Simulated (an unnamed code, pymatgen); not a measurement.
**LuGaNiC: calculated diffraction lines**

```cif
data_sample
_cell_length_a 3.48305
_cell_length_b 3.48305
_cell_length_c 9.34352
_cell_angle_alpha 90.0000
_cell_angle_beta 90.0000
_cell_angle_gamma 90.0000
_space_group_name_H-M_alt 'P4/nmm'
_space_group_IT_number 129
loop_
_space_group_symop_operation_xyz
  'x,y,z'
  '-y+1/2,x+1/2,z'
  '-x,-y,z'
  'y+1/2,-x+1/2,z'
  'x+1/2,-y+1/2,-z'
  '-y,-x,-z'
  '-x+1/2,y+1/2,-z'
  'y,x,-z'
  '-x+1/2,-y+1/2,-z'
  'y,-x,-z'
  'x+1/2,y+1/2,-z'
  '-y,x,-z'
  '-x,y,z'
  'y+1/2,x+1/2,z'
  'x,-y,z'
  '-y+1/2,-x+1/2,z'
loop_
_atom_site_label
_atom_site_type_symbol
_atom_site_fract_x
_atom_site_fract_y
_atom_site_fract_z
_atom_site_occupancy
  Lu1 Lu 0.500000 0.000000 0.12486 1
  Ga1 Ga 0.000000 0.500000 0.32823 1
  Ni1 Ni 0.500000 0.500000 0.500000 1
  C1 C 0.500000 0.000000 0.87814 1
```

A made-up structure: cell and coordinates come from a PBEsol relaxation of a made-up starting structure.

Predict the lines for neutrons of λ = 1 Å, 1° to 50° (lines of intensity 1 or more), with no thermal factor.

```tsv
2θ (°)	d (Å)	I	hkl
6.135	9.3435	14.8	001
12.288	4.6718	10.7	002
17.625	3.2637	17.4	101
18.476	3.1145	17.7	003
20.630	2.7924	16.0	102
23.426	2.4629	16.7	110
24.239	2.3815	74.6	111
24.720	2.3359	2.6	004
26.535	2.1787	44.2	112
29.871	1.9400	9.3	104
30.000	1.9319	11.5	113
31.039	1.8687	26.3	005
33.369	1.7415	71.7	200
33.961	1.7120	2.1	201
34.317	1.6948	100.0	114
35.353	1.6467	3.0	105
35.685	1.6318	5.5	202
37.456	1.5573	8.1	006
37.982	1.5365	8.1	211
38.409	1.5200	17.6	203
39.250	1.4887	2.2	115
39.555	1.4777	9.4	212
41.969	1.3962	3.9	204
44.652	1.3162	1.4	116
45.389	1.2960	8.7	214
46.215	1.2740	51.2	205
47.301	1.2464	3.6	107
47.911	1.2314	37.6	220
48.352	1.2209	1.1	221
49.402	1.1965	3.3	215
49.656	1.1908	3.1	222
```

The strongest lines are 114 at 34.32°, 111 at 24.24° and 200 at 33.37°. These are simulated lines (pymatgen; kinematic powder neutron diffraction, constant wavelength, bound coherent scattering lengths of natural elements, Lorentz factor 1/(sin² θ cos θ), nuclear scattering alone).

Intensity goes as |F|² × multiplicity × Lorentz factor, with F = Σ b exp(−B s²) × Σ exp 2πi(hx + ky + lz) over the elements, s = sin θ/λ (b in fm):

| hkl | s (Å⁻¹) | Lu: b·T × phase sum | Ga: b·T × phase sum | Ni: b·T × phase sum | C: b·T × phase sum | abs F | m | L | I |
| --- | --- | --- | --- | --- | --- | --- | --- | --- | --- |
| 114 | 0.295 | 7.21 × (2.00) | 7.29 × (0.77) | 10.30 × (2.00) | 6.65 × (1.99) | 53.9 | 8 | 12.0 | 100.0 |
| 200 | 0.287 | 7.21 × (2.00) | 7.29 × (2.00) | 10.30 × (2.00) | 6.65 × (2.00) | 62.9 | 4 | 12.7 | 71.7 |
| 002 | 0.107 | 7.21 × (0.00) | 7.29 × (-1.11) | 10.30 × (2.00) | 6.65 × (0.08) | 13.1 | 2 | 87.8 | 10.7 |

For 114, |F| is 86 % of what all atoms in phase would give; for 002 it is 21 %.

Wall times of the underlying runs (LuGaNiC), all on 4 threads of Arm Neoverse V2, shared host:

| program | run | level | atoms | k-mesh | cutoff | wall time |
| --- | --- | --- | --- | --- | --- | --- |
| pymatgen | neutron powder pattern | – | – | – | – | 1.1 s |
| unnamed code | cell relaxation | PBEsol, spin-polarised | 8 | 7×7×4 | 420 eV | 2.6 min |

[Logs are printed without paths, hosts, clocks, repeated set-up lines and the standing remarks that a program may print on its own settings, such as how far it seeks lower states.]

[A formula made up here can match a known compound.]
